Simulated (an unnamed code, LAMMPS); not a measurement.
# What went wrong? amorphous Ge (61 atoms)

Program: the unnamed code. The cell: 61 Ge.

The input, input.yaml:

```yaml
crystal:
  lattice:
    - [11.1875, 0.0, 0.0]
    - [0.0, 11.1875, 0.0]
    - [0.0, 0.0, 11.1875]
  atoms:
    - { symbol: Ge, position: [0.20699, 0.75095, 0.53111] }
    - { symbol: Ge, position: [0.72232, 0.04994, 0.43601] }
    - { symbol: Ge, position: [0.07626, 0.2107, 0.75104] }
    - { symbol: Ge, position: [0.70829, 0.29301, 0.72072] }
    - { symbol: Ge, position: [0.15203, 0.19666, 0.18113] }
    - { symbol: Ge, position: [0.58672, 0.36453, 0.33931] }
    - { symbol: Ge, position: [0.00256, 0.57002, 0.32419] }
    - { symbol: Ge, position: [0.12994, 0.01351, 0.84389] }
    - { symbol: Ge, position: [0.62448, 0.25977, 0.93811] }
    - { symbol: Ge, position: [0.35327, 0.68115, 0.688] }
    - { symbol: Ge, position: [0.73609, 0.37712, 0.51352] }
    - { symbol: Ge, position: [0.24863, 0.54804, 0.8228] }
    - { symbol: Ge, position: [0.05554, 0.66782, 0.83152] }
    - { symbol: Ge, position: [0.95362, 0.69018, 0.02867] }
    - { symbol: Ge, position: [0.27871, 0.87397, 0.15516] }
    - { symbol: Ge, position: [0.87014, 0.22514, 0.4377] }
    - { symbol: Ge, position: [0.44796, 0.82514, 0.81427] }
    - { symbol: Ge, position: [0.88542, 0.91328, 0.3568] }
    [... 37 atom lines left out ...]
    - { symbol: Ge, position: [0.79066, 0.60254, 0.5783] }
    - { symbol: Ge, position: [0.82532, 0.70586, 0.38527] }
    - { symbol: Ge, position: [0.67565, 0.08942, 0.65159] }
    - { symbol: Ge, position: [0.34755, 0.84867, 0.36641] }
    - { symbol: Ge, position: [0.88478, 0.44063, 0.17891] }
    - { symbol: Ge, position: [0.57843, 0.48083, 0.96915] }
kpoints:
  mp_grid: { grid: [1, 1, 1] }
hamiltonian:
  xc: pbe
scf:
  occupations: { method: fermi_dirac, width: 0.025 }
  conv_thr: 0.3
  max_iter: 100
output:
  forces: true
```

The run is started by

```bash
dft run input.yaml --threads 4 --pin off --max-ram 8192MiB --backend cpu --events-out ev --progress --plain --runs-dir out
```

What it wrote:

```text
Error: YAML parse error: error: line 74 column 3: unknown field `conv_thr`, expected one of max_iter, algorithm, n_extra_bands, self_checks, convergence, lower_state_search, omitted_lower_state_checks, lower_solution_reach, mixing, occupations, eigensolver, initial_density, exx
  --> <input>:74:3
   |
72 | scf:
73 |   occupations: { method: fermi_dirac, width: 0.025 }
74 |   conv_thr: 0.3
   |   ^ unknown field `conv_thr`, expected one of max_iter, algorithm, n_extra_bands, self_checks, convergence, lower_state_search, omitted_lower_state_checks, lower_solution_reach, mixing, occupations, eigensolver, initial_density, exx
75 |   max_iter: 100
76 | output:
   |
```

Run time: 0.02 s. Hardware: 4 threads of Arm Neoverse V2, shared host; peak memory 0.022 GiB.

Q: Name the fault and the fix.

A keyword of another program: scf.conv_thr = 0.3.

The fix is to take the foreign keyword out.

The program refused it before any cycle.

[Logs are printed without paths, hosts, clocks, repeated set-up lines and the standing remarks that a program may print on its own settings, such as how far it seeks lower states.]

[Hosts, paths, dates, database ids (printed as entryN), source tags and the programs' standing remarks are cut or masked in the printed files.]
